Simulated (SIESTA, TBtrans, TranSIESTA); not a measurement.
# 3 atomic layers of Ge(001) between CoSi2(001) leads (relaxed at zero bias, lead layers held): electron transport, part 2 of 4

Which level of theory is enough for the transmission of 3 atomic layers of Ge(001) between CoSi2(001) leads (relaxed at zero bias, lead layers held)? The current runs along the third cell vector; the first and last atoms are layers of the leads.

SIESTA 5.4.2, TranSIESTA 5.4.2 and TBtrans 5.4.2; PBE, numerical atomic orbitals (DZP), PseudoDojo norm-conserving files converted to PSML; other levels are named step by step (the session's first sound run).

So far. Step 2 (Relaxation with the leads held): The path lists 10 of the run's 13 geometries, picked evenly, with step numbers rebuilt afterwards that can be off by one. From the first geometry to the last the energy changes by -1.27 eV. Step 3 (The electrode): SIESTA lists orbital radii in bohr. The longest on the lead's atoms, 6.84 bohr, is 3.62 Å, so two such orbitals overlap up to 7.24 Å; the nearest atoms of layers two apart are 12.30 Å apart.

## 4. The junction at zero bias

This step: PBE, numerical atomic orbitals (DZP), PseudoDojo norm-conserving files converted to PSML; open system by non-equilibrium Green functions (TranSIESTA 5.4.2).

System of this step: 3 atomic layers of Ge(001) between CoSi2(001) leads as built, then relaxed. The cell holds 41 atoms: 12 Co, 26 Si and 3 Ge. Its edges and angles: a = 3.818 Å, b = 3.818 Å, c = 38.342 Å, α = 90.0°, β = 90.0°, γ = 90.0°. Regions: left electrode layer, 12 atoms (4 Co and 8 Si); scattering region, 17 atoms (4 Co, 10 Si and 3 Ge); right electrode layer, 12 atoms (4 Co and 8 Si). The structure's axis is c.

The scattering region is made self-consistent with the leads attached; the density comes from a contour in the complex plane, and the charge is free to flow in or out.

DEV.fdf reads:

```
SystemLabel DEV
NumberOfAtoms 41
NumberOfSpecies 3
%block ChemicalSpeciesLabel
  1 27 Co
  2 14 Si
  3 32 Ge
%endblock ChemicalSpeciesLabel
LatticeConstant 1.0 Ang
%block LatticeVectors
  3.818377 0.000000 0.000000
  0.000000 3.818377 0.000000
  0.000000 0.000000 38.342000
%endblock LatticeVectors
AtomicCoordinatesFormat Ang
%block AtomicCoordinatesAndAtomicSpecies
  0.000000 0.000000 0.675000 1
  1.909188 0.000000 2.025000 2
  0.000000 1.909188 2.025000 2
  1.909188 1.909188 3.375000 1
  1.909188 0.000000 4.725000 2
  0.000000 1.909188 4.725000 2
  0.000000 0.000000 6.075000 1
  1.909188 0.000000 7.425000 2
  0.000000 1.909188 7.425000 2
  1.909188 1.909188 8.775000 1
  1.909188 0.000000 10.125000 2
  0.000000 1.909188 10.125000 2
  -0.000000 -0.000000 11.422092 1
  1.909188 -0.000000 12.656108 2
  -0.000000 1.909188 12.679034 2
  1.909189 1.909189 14.043621 1
  1.909188 -0.000000 15.153031 2
  -0.000000 1.909188 15.305449 2
  -0.000001 -0.000000 16.914918 3
  1.909188 -0.000000 18.499307 3
  1.909187 1.909188 20.085656 3
  1.909189 -0.000000 21.861045 2
  -0.000001 1.909188 21.701229 2
  -0.000000 -0.000000 22.969974 1
  1.909189 -0.000000 24.378204 2
  0.000000 1.909188 24.352651 2
  1.909189 1.909188 25.618774 1
  1.909189 -0.000000 26.954309 2
  0.000000 1.909188 26.939335 2
  0.000000 0.000000 28.217000 1
  1.909188 0.000000 29.567000 2
  0.000000 1.909188 29.567000 2
  1.909188 1.909188 30.917000 1
  1.909188 0.000000 32.267000 2
  0.000000 1.909188 32.267000 2
  0.000000 0.000000 33.617000 1
  1.909188 0.000000 34.967000 2
  0.000000 1.909188 34.967000 2
  1.909188 1.909188 36.317000 1
  1.909188 0.000000 37.667000 2
  0.000000 1.909188 37.667000 2
%endblock AtomicCoordinatesAndAtomicSpecies
XC.Functional GGA
XC.Authors PBE
PAO.BasisSize DZP
PAO.EnergyShift 0.01 Ry
PAO.SplitNorm 0.15
Mesh.Cutoff 300 Ry
ElectronicTemperature 300 K
Spin non-polarized
MaxSCFIterations 200
SCF.MustConverge true
SCF.DM.Tolerance 0.002
SCF.H.Tolerance 0.03 eV
TS.SCF.DM.Tolerance 0.0001
TS.SCF.H.Tolerance 2.205e-04 Ry
SCF.Mixer.Method Pulay
SCF.Mixer.Weight 0.05
SCF.Mixer.History 10
WriteMullikenPop 1
%block kgrid.MonkhorstPack
  8 0 0 0.0
  0 8 0 0.0
  0 0 2 0.0
%endblock kgrid.MonkhorstPack
%block TS.Elecs
  Left
  Right
%endblock TS.Elecs
%block TS.Elec.Left
  HS ELEC.TSHS
  DM-init bulk
  chemical-potential Left
  semi-inf-direction -A3
  electrode-position 1
  bulk true
  Eta 0.0001 eV
  Out-of-core true
  tbt.Out-of-core false
%endblock TS.Elec.Left
%block TS.Elec.Right
  HS ELEC.TSHS
  DM-init bulk
  chemical-potential Right
  semi-inf-direction +A3
  electrode-position end -1
  bulk true
  Eta 0.0001 eV
  Out-of-core true
  tbt.Out-of-core false
%endblock TS.Elec.Right
%block TS.ChemPots
  Left
  Right
%endblock TS.ChemPots
%block TS.ChemPot.Left
  mu V/2
  contour.eq
    begin
      C-Left
      T-Left
    end
%endblock TS.ChemPot.Left
%block TS.Contour.C-Left
  part circle
  from -120.0 eV + V/2 to -10 kT + V/2
  points 40
  method g-legendre
%endblock TS.Contour.C-Left
%block TS.Contour.T-Left
  part tail
  from prev to inf
  points 10
  method g-fermi
%endblock TS.Contour.T-Left
%block TS.ChemPot.Right
  mu -V/2
  contour.eq
    begin
      C-Right
      T-Right
    end
%endblock TS.ChemPot.Right
%block TS.Contour.C-Right
  part circle
  from -120.0 eV - V/2 to -10 kT - V/2
  points 40
  method g-legendre
%endblock TS.Contour.C-Right
%block TS.Contour.T-Right
  part tail
  from prev to inf
  points 10
  method g-fermi
%endblock TS.Contour.T-Right
TS.Elecs.Neglect.Principal true
TS.Contours.Eq.Pole 2.5 eV
%block TS.Contours.nEq
  neq
%endblock TS.Contours.nEq
%block TS.Contour.nEq.neq
  part line
  from -|V|/2 - 5 kT to |V|/2 + 5 kT
  delta 0.02 eV
  method mid-rule
%endblock TS.Contour.nEq.neq
Diag.ParallelOverK true
SaveElectrostaticPotential true
DM.UseSaveDM true
SolutionMethod transiesta
TS.Voltage 0 eV
TS.SCF.dQ.Converge false
TS.Contours.nEq.Eta 0.005 eV
```

The run is started by

```sh
$ OMP_NUM_THREADS=1 mpirun -n 4 siesta DEV.fdf > dzp.scf0.out
```

The program printed:

```text
[set-up: chosen lines alone; mixer, timer, moment and ruler lines and repeats of a warning are left out throughout]
                           *  WELCOME TO SIESTA  *
reinit: Reading from file DEV.fdf
reinit: System Label: DEV
Semicore shell(s) with  8 electrons included in the valence for Co
Semicore shell(s) with 10 electrons included in the valence for Ge
# WARNING: This information might be incomplete!
siesta: System type = bulk
initatomlists: Number of atoms, orbitals, and projectors:     41   620   738
redata: Spin configuration                          = none
redata: Mesh Cutoff                                 =   300.0000 Ry
redata: Max. number of SCF Iter                     =      200
Total number of electrons:   350.000000
siesta: k-grid: Number of k-points = 77
Electrode: Left has very few k-points in the semi-infinite direction, at least 20 is recommended.
ts: Voltage                                         =    0.0000 Volts
ts: Electronic temperature                          =  300.000000 K
ts: Solution method                                 =    BTD
ts:           >> Electrodes <<
ts: >> Left
ts:   Semi-infinite direction for electrode         = negative wrt. E3
ts:   Chemical shift                                =    0.000000 eV
ts:   Electronic temperature                        =  300.000000 K
ts:   Bulk H, S in electrode region                 =    T
ts: >> Right
ts:   Semi-infinite direction for electrode         = positive wrt. E3
ts:   Chemical shift                                =    0.000000 eV
ts:   Electronic temperature                        =  300.000000 K
ts:   Bulk H, S in electrode region                 =    T
ts:            >> Residual contour <<
ts:    Number of poles                              =   16
ts:          >> Equilibrium contour <<
 Left principal cell is perfect!
 Right principal cell is perfect!
Attempting to read DM, EDM from TSDE file... Failed...
Attempting to read DM from file... Failed...
transiesta: Initialization run using siesta
InitMesh: MESH = 40 x 40 x 400 = 640000
InitMesh: Mesh cutoff (required, used) =   300.000   300.796 Ry
[...]
iscf     Eharris(eV)        E_KS(eV)     FreeEng(eV)     dDmax    Ef(eV) dHmax(eV)
   scf:    1   -59479.239211   -60049.389522   -60049.428440  1.630277 -3.510627 50.047923
   scf:    2   -60144.275591   -60142.510653   -60142.553018  0.265663 -4.268339 79.767787
   scf:    3   -60079.576264   -60173.621813   -60173.649418  0.129371 -3.979952 76.053139
   scf:    4   -60276.212079   -60238.785637   -60238.812630  0.089934 -4.519483 34.718653
   scf:    5   -60237.659000   -60241.436827   -60241.469618  0.018783 -4.670572 30.140940
   scf:    6   -60251.640030   -60250.522584   -60250.555747  0.026729 -4.820407  3.546135
   scf:    7   -60250.194037   -60250.642075   -60250.673757  0.014256 -4.859221  7.179153
   scf:    8   -60250.897491   -60251.028363   -60251.061074  0.023362 -4.832876  3.760798
   scf:    9   -60251.003914   -60251.087310   -60251.119457  0.006410 -4.840901  2.650020
   scf:   10   -60251.475237   -60251.295282   -60251.327279  0.021880 -4.834217  2.845811
   scf:   11   -60251.909008   -60251.631058   -60251.663402  0.041972 -4.818902  1.085195
   scf:   12   -60251.773554   -60251.737161   -60251.769994  0.031570 -4.820435  1.814166
   scf:   13   -60251.781528   -60251.772007   -60251.804753  0.010175 -4.822814  0.298426
   scf:   14   -60251.778807   -60251.775683   -60251.808446  0.003122 -4.820511  0.155666
   scf:   15   -60251.781816   -60251.779043   -60251.811785  0.004579 -4.817548  0.088529
   scf:   16   -60251.780458   -60251.779843   -60251.812585  0.002105 -4.816484  0.106765
   scf:   17   -60251.780293   -60251.780092   -60251.812831  0.000666 -4.816470  0.034209
   scf:   18   -60251.780382   -60251.780256   -60251.812996  0.000984 -4.815659  0.025718
SCF Convergence by DM+H criterion
max |DM_out - DM_in|         :     0.0009840996
max |H_out - H_in|      (eV) :     0.0257184606
SCF cycle converged after 18 iterations
[...]
*  WELCOME TO TRANSIESTA  *
[...]
transiesta: Initializing bulk DM in electrodes.
[...]
transiesta: Charge distribution, target =    350.00000
Total charge                  [Q]  :    350.09135
Device                        [D]  :    148.05839
Left                          [E1] :    98.11209
Left                 / device [C1] :     1.96214
Right                         [E2] :    98.11209
Right                / device [C2] :     1.95873
Other                         [O]  :      1.88791
Excess charge                [dQ]  :  9.13470E-02
ts-q:         D        E1        C1        E2        C2         dQ
ts-q:   150.409    98.112     2.207    98.112     2.079  0.281E+01
[...]
iscf     Eharris(eV)        E_KS(eV)     FreeEng(eV)     dDmax    Ef(eV) dHmax(eV)
ts-scf:    1   -71754.392637   -71844.417224   -71844.417224  0.595127 -4.815659 62.268729
ts-q:   513.564    98.112  -257.071    98.112  -499.956 -0.395E+03
ts-scf:    2  3506268.731074   702872.782365   702872.782365557.004573 -4.815659**********
ts-q:   352.494    98.112  -419.886    98.112     2.575 -0.217E+03
[... further lines left out ...]
ts-q:   148.501    98.112     1.696    98.112     1.659 -0.325E-01
ts-scf:   23   -71847.352764   -71847.300272   -71847.300272  0.008452 -4.815659  0.381415
ts-q:   148.513    98.112     1.705    98.112     1.667 -0.296E-02
ts-scf:   24   -71848.057192   -71847.677462   -71847.677462  0.005274 -4.815659  0.171140
ts-q:   148.505    98.112     1.707    98.112     1.664 -0.124E-01
ts-scf:   25   -71847.392546   -71847.536453   -71847.536453  0.003200 -4.815659  0.065838
ts-q:   148.505    98.112     1.708    98.112     1.664 -0.114E-01
ts-scf:   26   -71847.559786   -71847.548005   -71847.548005  0.001126 -4.815659  0.015725
ts-q:   148.504    98.112     1.709    98.112     1.663 -0.113E-01
ts-scf:   27   -71847.558509   -71847.553236   -71847.553236  0.000634 -4.815659  0.007090
ts-q:   148.503    98.112     1.710    98.112     1.663 -0.114E-01
ts-scf:   28   -71847.576770   -71847.565017   -71847.565017  0.000536 -4.815659  0.010254
ts-q:   148.503    98.112     1.710    98.112     1.664 -0.111E-01
ts-scf:   29   -71847.584079   -71847.574520   -71847.574520  0.000263 -4.815659  0.017456
ts-q:   148.503    98.112     1.710    98.112     1.664 -0.114E-01
ts-scf:   30   -71847.570164   -71847.572376   -71847.572376  0.000252 -4.815659  0.008787
ts-q:   148.502    98.112     1.710    98.112     1.664 -0.113E-01
ts-scf:   31   -71847.582471   -71847.577405   -71847.577405  0.000485 -4.815659  0.006588
ts-q:   148.502    98.112     1.710    98.112     1.664 -0.112E-01
ts-scf:   32   -71847.586171   -71847.581776   -71847.581776  0.000280 -4.815659  0.003181
ts-q:   148.502    98.112     1.710    98.112     1.664 -0.111E-01
ts-scf:   33   -71847.581071   -71847.581421   -71847.581421  0.000028 -4.815659  0.003426
ts-q:   148.502    98.112     1.710    98.112     1.664 -0.112E-01
ts-scf:   34   -71847.581180   -71847.581309   -71847.581309  0.000068 -4.815659  0.002520
SCF Convergence by DM+H criterion
max |DM_out - DM_in|         :     0.0000683947
max |H_out - H_in|      (eV) :     0.0025196816
     Q(TS) - Q(dev)          :    -0.0112070897
SCF cycle converged after 34 iterations
[...]
siesta: E_KS(eV) =           -60258.1280
[...]
Max    6.897403    constrained
[...]
Max    6.897403    constrained
[...]
transiesta: Charge distribution, target =    350.00000
Total charge                  [Q]  :    349.98879
Device                        [D]  :    148.50235
Left                          [E1] :    98.11209
Left                 / device [C1] :     1.71024
Right                         [E2] :    98.11209
Right                / device [C2] :     1.66411
Other                         [O]  :      1.88791
Excess charge                [dQ]  : -1.12071E-02
[...]
siesta: Final energy (eV):
siesta:  Band Struct. =   -9851.561815
siesta:       Kinetic =   28786.625673
siesta:       Hartree =   22511.823030
siesta:         Edftu =       0.000000
siesta:       Eso     =       0.000000
siesta:    Ext. field =       0.000000
siesta:         Exch. =  -11411.257414
siesta:         Corr. =    -666.049472
siesta:     Bulk bias =       0.000000
siesta:   Exch.-corr. =  -12077.306886
siesta:  Ion-electron =  -74397.917457
siesta:       Ion-ion =  -25081.352325
siesta:       Ekinion =       0.000000
siesta: D3 dispersion =       0.000000
siesta:         Total =  -60258.127965
ts:         E-dN  =       0.000000
ts:     Band Stru =   -4062.545140
ts:       Kinetic =   13324.989075
ts:      Ion-elec =  -70525.734203
ts:         Total =  -71847.581309
siesta:         Fermi =      -4.815659
[...]
WARNING: BASIS_ENTHALPY and BASIS_HARRIS_ENTHALPY files are deprecated. They will be removed in future releases.
[...]
Job completed
Job completed
```

Elapsed: 21 min, on 4 MPI ranks of Arm Neoverse V1, shared host; peak memory 1.7 GiB.

Numbers from this step:

```yaml
orbitals: 620
excess_charge_of_the_open_region: -0.0112 e
```

The open region is not held to a fixed charge; it ends 0.011 electron under neutrality, which is small.

## 5. T(E) at 0 V

This step: PBE, numerical atomic orbitals (DZP), PseudoDojo norm-conserving files converted to PSML; open system by non-equilibrium Green functions (TBtrans 5.4.2).

With the Hamiltonian fixed, the transmission follows on an energy grid along the real axis; no further self-consistency is needed.

TBT.fdf reads:

```
TS.Voltage 0 eV
%block TBT.k
  14 0 0 0.0
  0 14 0 0.0
  0 0 1 0.0
%endblock TBT.k
%block TBT.Contour.line
  from -0.62 eV to 0.62 eV
  delta 0.04 eV
  method mid-rule
%endblock TBT.Contour.line
TBT.T.Bulk true
TBT.DOS.Gf true
TBT.T.Eig 0
TBT.Elecs.Eta 0.0001 eV
%include DEV.fdf
```

The run is started by

```sh
$ OMP_NUM_THREADS=1 mpirun -n 4 tbtrans TBT.fdf > dzp.tbt0.out
```

The program printed:

```text
[set-up: chosen lines alone; mixer, timer, moment and ruler lines and repeats of a warning are left out throughout]
                           *  WELCOME TO TBtrans  *
reinit: Reading from file TBT.fdf
reinit: System Label: DEV
tbt: Number of transport k-points = 100
tbt: Electronic temperature (reference)             =  300.0000 K
tbt: No applied bias
tbt:           >> Electrodes <<
tbt: >> Left
tbt:   Chemical shift                               =    0.000000 eV
tbt:   Electronic temperature                       =  300.000000 K
tbt:   Electrode self-energy imaginary Eta          =  0.1000E-03 eV
tbt: >> Right
tbt:   Chemical shift                               =    0.000000 eV
tbt:   Electronic temperature                       =  300.000000 K
tbt:   Electrode self-energy imaginary Eta          =  0.1000E-03 eV
ts:              >> TBtrans contour <<
 Left principal cell is perfect!
 Right principal cell is perfect!
Region (17): [A]-device
  [ 13 -- 29 ]
  [ 1 -- 12 ]
  [ 13 -- 19 ]
  [ 30 -- 41 ]
  [ 21 -- 29 ]
Region (3): [TRI] device region
tbt: [memory] sum of electrode and sparse: 26.712 MB
tbt: Estimated file size of DEV.TBT.nc: 7.378 MB
[...]
Currents (ensure entire Fermi function window):
Left -> Right, V [V] / I [A]:  0.00000     V /  0.00000     A
Left -> Right, V [V] / P [W]:  0.00000     V /  0.00000     W
```

Elapsed: 6.7 min, on 4 MPI ranks; peak memory 0.29 GiB.

This step gave:

```yaml
transmission_at_the_fermi_level: 0.4895
open_channels_of_the_lead: 1.545
conductance: 0.4879 G₀
conductance_per_area: 2.59e14 S/m²
```

One spin. Table of transmission by energy, zero at the Fermi level:

```csv
energy (eV),transmission
-0.600,0.501
-0.560,0.542
-0.520,0.558
-0.480,0.557
-0.440,0.558
-0.400,0.572
-0.360,0.573
-0.320,0.566
-0.280,0.558
-0.240,0.563
-0.200,0.539
-0.160,0.504
-0.120,0.490
-0.080,0.478
-0.040,0.480
0.000,0.489
0.040,0.488
0.080,0.506
0.120,0.520
0.160,0.503
0.200,0.482
0.240,0.475
0.280,0.486
0.320,0.478
0.360,0.459
0.400,0.453
0.440,0.450
0.480,0.406
0.520,0.390
0.560,0.385
0.600,0.393
```

At the mean Fermi level; k in fractions of b1, b2. Transmission by k, the first 40 of 100 rows:

```csv
k1,k2,weight,t
-0.4286,0,0.0102,2.49e-5
-0.3571,0,0.0102,0.6083
-0.2857,0,0.0102,0.4594
-0.2143,0,0.0102,1.13
-0.1429,0,0.0102,1.847
-0.07143,0,0.0102,1.973
0,0,0.005102,1.959
0.5,0,0.005102,4.36e-4
-0.4286,0.07143,0.0102,0.01728
-0.3571,0.07143,0.0102,0.4955
-0.2857,0.07143,0.0102,0.801
-0.2143,0.07143,0.0102,1.206
-0.1429,0.07143,0.0102,1.463
-0.07143,0.07143,0.0102,1.875
0,0.07143,0.0102,1.988
0.07143,0.07143,0.0102,1.875
0.1429,0.07143,0.0102,1.463
0.2143,0.07143,0.0102,1.206
0.2857,0.07143,0.0102,0.801
0.3571,0.07143,0.0102,0.4955
0.4286,0.07143,0.0102,0.01728
0.5,0.07143,0.0102,4.95e-4
-0.4286,0.1429,0.0102,0.05643
-0.3571,0.1429,0.0102,0.01523
-0.2857,0.1429,0.0102,0.9211
-0.2143,0.1429,0.0102,1.233
-0.1429,0.1429,0.0102,1.425
-0.07143,0.1429,0.0102,1.406
0,0.1429,0.0102,1.758
0.07143,0.1429,0.0102,1.406
0.1429,0.1429,0.0102,1.425
0.2143,0.1429,0.0102,1.233
0.2857,0.1429,0.0102,0.9211
0.3571,0.1429,0.0102,0.01523
0.4286,0.1429,0.0102,0.05643
0.5,0.1429,0.0102,1.41e-10
-0.4286,0.2143,0.0102,4.65e-10
-0.3571,0.2143,0.0102,0.1168
-0.2857,0.2143,0.0102,0.2066
-0.2143,0.2143,0.0102,0.9168
```

Mulliken DOS an atom, one spin over height of the atomic layer and energy from the Fermi level.

Values in states/eV, 22 rows by 12 columns, each cell a mean:
```
0.12 0.05 0.10 0.09 0.09 0.09 0.09 0.09 0.10 0.05 0.10 0.06
0.13 0.06 0.11 0.09 0.10 0.09 0.09 0.09 0.10 0.06 0.11 0.06
0.15 0.06 0.14 0.13 0.12 0.10 0.12 0.13 0.13 0.06 0.12 0.06
0.16 0.06 0.13 0.13 0.11 0.09 0.11 0.13 0.13 0.06 0.13 0.07
0.18 0.06 0.12 0.10 0.09 0.07 0.09 0.10 0.11 0.06 0.15 0.07
0.20 0.07 0.14 0.11 0.09 0.08 0.09 0.11 0.13 0.07 0.17 0.07
0.20 0.07 0.15 0.11 0.10 0.08 0.10 0.11 0.14 0.07 0.18 0.08
0.21 0.07 0.14 0.12 0.11 0.08 0.11 0.12 0.15 0.07 0.19 0.08
0.24 0.08 0.15 0.13 0.12 0.10 0.12 0.13 0.15 0.08 0.20 0.09
0.27 0.08 0.16 0.13 0.12 0.10 0.11 0.13 0.14 0.08 0.21 0.09
0.31 0.10 0.22 0.17 0.15 0.17 0.15 0.17 0.20 0.10 0.25 0.10
0.32 0.09 0.19 0.13 0.12 0.12 0.11 0.13 0.17 0.09 0.27 0.10
0.33 0.09 0.16 0.10 0.09 0.08 0.09 0.10 0.14 0.08 0.26 0.10
0.35 0.10 0.17 0.10 0.09 0.09 0.09 0.10 0.16 0.09 0.29 0.11
0.40 0.10 0.19 0.10 0.09 0.10 0.09 0.10 0.18 0.10 0.32 0.12
0.45 0.11 0.19 0.10 0.09 0.10 0.09 0.10 0.16 0.09 0.33 0.12
0.54 0.12 0.21 0.10 0.09 0.11 0.09 0.10 0.18 0.10 0.38 0.13
0.59 0.13 0.23 0.11 0.10 0.12 0.10 0.11 0.21 0.11 0.43 0.14
0.64 0.13 0.23 0.11 0.10 0.12 0.10 0.10 0.21 0.12 0.44 0.15
0.72 0.14 0.24 0.11 0.10 0.11 0.09 0.10 0.22 0.13 0.51 0.17
0.90 0.16 0.26 0.11 0.10 0.12 0.10 0.11 0.23 0.13 0.60 0.18
0.94 0.15 0.27 0.11 0.09 0.12 0.09 0.10 0.21 0.13 0.63 0.18
```
Columns: height of the atomic layer (Å) from 11.4 to 26.9 (not evenly spaced); rows upwards: energy from the Fermi level (eV) from -0.6 to 0.6.

One spin. The open channels of the lead by energy, zero at the Fermi level:

energy (eV), open channels of the lead and a bar from the least value:
```
   -0.600       2.08 ##########################
   -0.560       2.28 ##############################
   -0.520       2.24 #############################
   -0.480       2.24 #############################
   -0.440       2.09 ##########################
   -0.400       1.95 #######################
   -0.360       1.99 ########################
   -0.320       1.89 ######################
   -0.280       1.77 ###################
   -0.240       1.69 #################
   -0.200       1.65 ################
   -0.160       1.61 ###############
   -0.120       1.51 #############
   -0.080       1.50 #############
   -0.040       1.54 ##############
    0.000       1.54 ##############
    0.040       1.54 ##############
    0.080       1.54 ##############
    0.120       1.48 #############
    0.160       1.36 ##########
    0.200       1.28 ########
    0.240       1.24 #######
    0.280       1.28 ########
    0.320       1.18 ######
    0.360       1.18 ######
    0.400       1.14 #####
    0.440       1.16 #####
    0.480       1.16 #####
    0.520       1.10 ####
    0.560       1.08 ####
    0.600       0.91
```

One spin; device region. Density of states, device against energy, zero at the Fermi level; read off at these points:

```csv
energy (eV),"density of states, device (states/eV)"
-0.600,3.60
-0.560,3.87
-0.520,3.57
-0.480,3.26
-0.440,3.10
-0.400,3.01
-0.360,2.97
-0.320,2.81
-0.280,2.48
-0.240,2.42
-0.200,2.44
-0.160,2.30
-0.120,2.12
-0.080,2.05
-0.040,2.02
0.000,3.10
0.040,2.51
0.080,2.10
0.120,2.20
0.160,1.98
0.200,1.91
0.240,1.90
0.280,1.83
0.320,1.72
0.360,1.58
0.400,1.60
0.440,1.90
0.480,1.79
0.520,1.49
0.560,1.42
0.600,1.34
```

The conductance is 0.488 G0. By hand: With G0 = 2e²/h = 77.48 µS, G = 0.488 × 77.48 µS = 37.8 µS, a resistance of 26.5 kΩ a cell. Per area that is a resistance of 0.00386 Ω µm², or 2.63 fΩ m² once the contact resistance of the lead's 1.539 channels (thermal mean) is taken off.

(Part 2 of 4 ends here.)

[Logs are printed without paths, hosts, clocks, repeated set-up lines and the standing remarks that a program may print on its own settings, such as how far it seeks lower states.]

[Hosts, paths, dates, database ids (printed as entryN), source tags and the programs' standing remarks are cut or masked in the printed files.]

[The hand estimate by Mott's formula is printed only where it lies within 25 % of the full integral.]
